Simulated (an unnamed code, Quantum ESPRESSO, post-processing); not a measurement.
# honeycomb GaN, 2 layers, AB stacking in a field-effect set-up, part 2 of 2

Wanted: induced charge and band edges of honeycomb GaN, 2 layers, AB stacking beside a charged plate.

Quantum ESPRESSO 7.5; plane-wave DFT, PBE, GBRV ultrasoft pseudopotentials; geometry by the unnamed code with PAW datasets.

So far. Step 19 (Band structure: charge -0.1071 e against a gate): Along this path the valence top lies at K and the conduction bottom at Γ.

### Step 20. Induced charge

The planar mean oscillates, so the rows of the table below give means over windows of 1 Å about each position, cut where the curve ends. Its maxima inside the range that stand out by 2 % of the span (Å: e/Å³): 9.8: 0.00724, 11.1: 0.00226, 13.1: 8.1e-4, 14.2: 4.6e-4. Its minima: 10.8: -2.7e-4, 11.8: -0.00162, 13.8: 2.0e-4, 14.8: -4.5e-4.

Planar mean against z; means over each step:

z (Å), planar mean (e/Å³) and a bar from the least value:
```
        5    0.00000 ####
        6    0.00000 ####
        7    0.00000 ####
        8    0.00085 ########
        9    0.00428 #######################
       10    0.00600 ##############################
       11    0.00095 ########
       12   -0.00095 
       13    0.00062 #######
       14    0.00027 #####
       15   -0.00022 ###
       16    0.00012 #####
       17    0.00005 ####
       18    0.00001 ####
       19    0.00000 ####
       20    0.00000 ####
```

The running integral, electrons below z by z:

```tsv
z (Å)	running integral, electrons below z (e/Å²)
6.0	-4.4e-7
6.5	-1.7e-6
7.0	-5.4e-6
7.5	-1.3e-6
8.0	1.9e-4
8.5	9.8e-4
9.0	0.00268
9.5	0.00552
10.0	0.00904
10.5	0.0113
11.0	0.0115
11.5	0.0121
12.0	0.0114
12.5	0.0111
13.0	0.0114
13.5	0.0118
14.0	0.0119
14.5	0.0120
15.0	0.0118
15.5	0.0118
16.0	0.0119
16.5	0.0119
17.0	0.0120
17.5	0.0120
18.0	0.0120
18.5	0.0120
19.0	0.0120
19.5	0.0120
20.0	0.0120
20.5	0.0120
21.0	0.0120
21.5	0.0120
22.0	0.0120
22.5	0.0120
23.0	0.0120
23.5	0.0120
24.0	0.0120
24.5	0.0120
25.0	0.0120
```

### Step 21. Projections on atomic orbitals

Projections on atomic orbitals tell which layers and orbitals hold the states near the zero of energy.

File pdos.in:

```
&projwfc
  prefix = 'g3'
  outdir = './out'
  filpdos = 'pdos'
  Emin = -2.172
  Emax = 3.828
  DeltaE = 0.04
  ngauss = 0
  degauss = 0.005
/
```

Command:

```sh
$ OMP_NUM_THREADS=1 mpirun -n 4 projwfc.x -in pdos.in > pdos.out
```

Read from the output:

* spilling of the projection: 0.0018

The density of states has structure finer than the step of the table below, so its rows give means over 0.2 eV, whole bins alone (the curve runs from -3.00 to 3.04 eV). Peaks (eV: height): -2.92: 1.77, -2.72: 2.52, -2.48: 3.72, 1.40: 4.34, 1.68: 4.84, 2.12: 3.03, 2.68: 2.11.

Gaussian width 0.005 Ry. Table of density of states by energy, zero at the Fermi level; means over each step:

```tsv
energy (eV)	density of states (states/eV a cell)
-2.8	1.46
-2.6	2.35
-2.4	2.31
-2.2	0.600
-2.0	0.00141
-1.8	0
-1.6	0
-1.4	0
-1.2	2.2e-5
-1.0	0.0435
-0.8	0.0259
-0.6	0.0751
-0.4	0.341
-0.2	0.00114
0.0	0.174
0.2	0.469
0.4	0.190
0.6	0.0760
0.8	0.865
1.0	0.675
1.2	0.365
1.4	2.92
1.6	2.90
1.8	2.20
2.0	1.82
2.2	2.62
2.4	1.58
2.6	1.73
2.8	1.38
```

Projected DOS an atom over height of the atomic layer and energy from the Fermi level. Columns are the atomic layers from the bottom up.

Values in states/eV, 22 rows by 2 columns, each cell a mean:
```
0.29 0.49
0.42 0.31
0.50 0.24
0.66 0.42
0.84 0.11
1.06 0.24
0.39 0.07
0.15 0.11
0.17 0.05
0.05 0.01
0.14 0.04
0.00 0.00
0.09 0.03
0.00 0.00
0.02 0.01
0.00 0.00
0.00 0.00
0.00 0.00
0.00 0.02
0.07 0.75
0.17 1.06
0.09 0.59
```
Columns: height of the atomic layer (Å) from 11.1 to 14.2; rows upwards: energy from the Fermi level (eV) from -3.00 to 3.04.

The atomic orbitals miss 0.2 % of the occupied states; for empty states the projections can miss much more.

On so few k points the sharp peaks and dips of the DOS are largely sampling.

### Step 22. Ground state, with mixing_mode = TF, mixing_beta = 0.5 and electron_maxstep = 60

How much does a setting matter? One run is repeated with a change.

File g1.w0.in:

```
&control
  prefix = 'g1.w0'
  outdir = './out'
  pseudo_dir = './pseudo'
  calculation = 'scf'
  tprnfor = .true.
  tefield = .true.
  dipfield = .true.
  gate = .true.
/
&system
  ibrav = 0
  nat = 4
  ntyp = 2
  ecutwfc = 40
  ecutrho = 200
  occupations = 'smearing'
  smearing = 'fd'
  degauss = 0.004
  edir = 3
  emaxpos = 0.217249
  eopreg = 0.01
  eamp = 0.0
  zgate = 0.229249
  block = .true.
  block_1 = 0.150198
  block_2 = 0.3083
  block_height = 2.0
  tot_charge = -0.0178
  nbnd = 30
/
&electrons
  conv_thr = 1e-07
  mixing_beta = 0.5
  electron_maxstep = 60
  mixing_mode = 'TF'
/
ATOMIC_SPECIES
  N   14.0070  n_pbe_v1.2.uspp.F.UPF
  Ga  69.7230  ga_pbe_v1.4.uspp.F.UPF
CELL_PARAMETERS angstrom
  3.21155190208782 0.00000000000000 0.00000000000000
  -1.60577595104391 2.78128553278028 -0.00000000000000
  0.00000000000000 -0.00000000000000 25.30000000000000
ATOMIC_POSITIONS crystal
  N   0.666666666667 0.333333333333 0.439235650233
  Ga  0.333333333333 0.666666666667 0.439753423041
  N   -0.000000000000 -0.000000000000 0.561232434302
  Ga  0.666666666667 0.333333333333 0.559778492424
K_POINTS automatic
  12 12 1 0 0 0
```

Command:

```sh
$ OMP_NUM_THREADS=1 mpirun -n 4 pw.x -nk 4 -in g1.w0.in > g1.w0.out
```

The Fermi energy comes to 0.031 eV against 0.033 eV, on pw.x's own zeros, which move with the slab's dipole; no bands were compared.

### Step 23. Ground state, with eamp = 0.05

Another try, with an input changed as a hurried user might.

File g1.bad.in:

```
&control
  prefix = 'g1.bad'
  outdir = './out'
  pseudo_dir = './pseudo'
  calculation = 'scf'
  tprnfor = .true.
  tefield = .true.
  dipfield = .true.
  gate = .true.
/
&system
  ibrav = 0
  nat = 4
  ntyp = 2
  ecutwfc = 40
  ecutrho = 200
  occupations = 'smearing'
  smearing = 'fd'
  degauss = 0.004
  edir = 3
  emaxpos = 0.217249
  eopreg = 0.01
  eamp = 0.05
  zgate = 0.229249
  block = .true.
  block_1 = 0.150198
  block_2 = 0.3083
  block_height = 2.0
  tot_charge = -0.0178
  nbnd = 30
/
&electrons
  conv_thr = 1e-07
  mixing_beta = 0.4
  electron_maxstep = 75
  mixing_mode = 'local-TF'
/
ATOMIC_SPECIES
  N   14.0070  n_pbe_v1.2.uspp.F.UPF
  Ga  69.7230  ga_pbe_v1.4.uspp.F.UPF
CELL_PARAMETERS angstrom
  3.21155190208782 0.00000000000000 0.00000000000000
  -1.60577595104391 2.78128553278028 -0.00000000000000
  0.00000000000000 -0.00000000000000 25.30000000000000
ATOMIC_POSITIONS crystal
  N   0.666666666667 0.333333333333 0.439235650233
  Ga  0.333333333333 0.666666666667 0.439753423041
  N   -0.000000000000 -0.000000000000 0.561232434302
  Ga  0.666666666667 0.333333333333 0.559778492424
K_POINTS automatic
  12 12 1 0 0 0
```

Command:

```sh
$ OMP_NUM_THREADS=1 mpirun -n 4 pw.x -nk 4 -in g1.bad.in > g1.bad.out
```

Residual by cycle:

cycle, log10 residual and a bar from the least value:
```
        1        2.3 ##############################
        4       -0.3 ######################
        6       -1.6 ###################
        9       -1.0 #####################
       12       -0.6 ######################
       14       -0.4 ######################
       17       -1.5 ###################
       19       -2.0 ##################
       22       -2.8 ###############
       25       -4.9 #########
       27       -6.0 ######
       30       -8.2
```

The cycle converged. A setting was moved off its sound value on purpose, so this run is a test.

The fault put into the input: a field far too strong (system.eamp = 0.05).

The change moves the ramp or the field itself, so levels and dipoles of the two runs can't be set side by side.

### Step 24. The arithmetic

0.1071 e on 8.932 Å² is 0.01199 e/Å² = 12.0×10¹³ cm⁻². Between plate and sheet Gauss's law gives a field of 180.95 × 0.01199 = 2.17 V/Å; across 300 nm of an oxide with ε = 3.9 the same charge would need 1669 V, which is why such densities call for ionic gating.

### Step 25. Outcome

```json
{"gap along the path, neutral sheet": "1.70 eV", "centre of the induced charge, from the lowest atom, at 2.0×10¹³ electrons per cm²": "-0.94 Å", "centre of the induced charge, from the lowest atom, at 6.0×10¹³ electrons per cm²": "-1.17 Å", "Fermi level less the conduction bottom at 6.0×10¹³ electrons per cm²": "0.49 eV", "centre of the induced charge, from the lowest atom, at 1.20×10¹⁴ electrons per cm²": "-1.41 Å", "Fermi level less the conduction bottom at 1.20×10¹⁴ electrons per cm²": "0.92 eV"}
```

What this shows: At 1.20×10¹⁴ electrons per cm² the induced charge is centred 1.41 Å below the lowest atom, and doping moves the gap along the path by up to 0.39 eV from 1.70 eV: the gap is not rigid. The induced charge is the carriers plus the polarisation of the sheet by the gate's field. Its centre lies 1.41 Å below the lowest atom, 2.95 Å from the middle of the sheet towards the gate; the carriers themselves sit in the bands' own orbitals. The neutral reference has no barrier, and the barrier's own push on the density tail can enter these centres, most at low doping; how much was not separated here. In the neutral sheet the valence top lies at K, the conduction bottom at Γ, 1.70 eV apart. At 6.0×10¹³ electrons per cm² the valence top lies at K, the conduction bottom at Γ, 1.51 eV apart. At 1.20×10¹⁴ electrons per cm² the valence top lies at K, the conduction bottom at Γ, 1.31 eV apart. The ions are fixed at the PBE-D3(BJ) geometry. One point of the 12×12 mesh holds 0.014 e a band, against 0.107 e added, so the place of the Fermi level is set by few points and by the smearing (632 K), and is rough. Spin-orbit coupling is left out; depending on the atoms that carry the levels of interest, it can split and shift them by some tens of meV.

[Logs are printed without paths, hosts, clocks, repeated set-up lines and the standing remarks that a program may print on its own settings, such as how far it seeks lower states.]

[Hosts, paths, dates, database ids (printed as entryN), source tags and the programs' standing remarks are cut or masked in the printed files.]

[Maps of the electrostatic potential energy from the unnamed code leave out the sawtooth potential of an applied field or a dipole correction, so their vacuum need not be flat; planar profiles and work functions include it.]
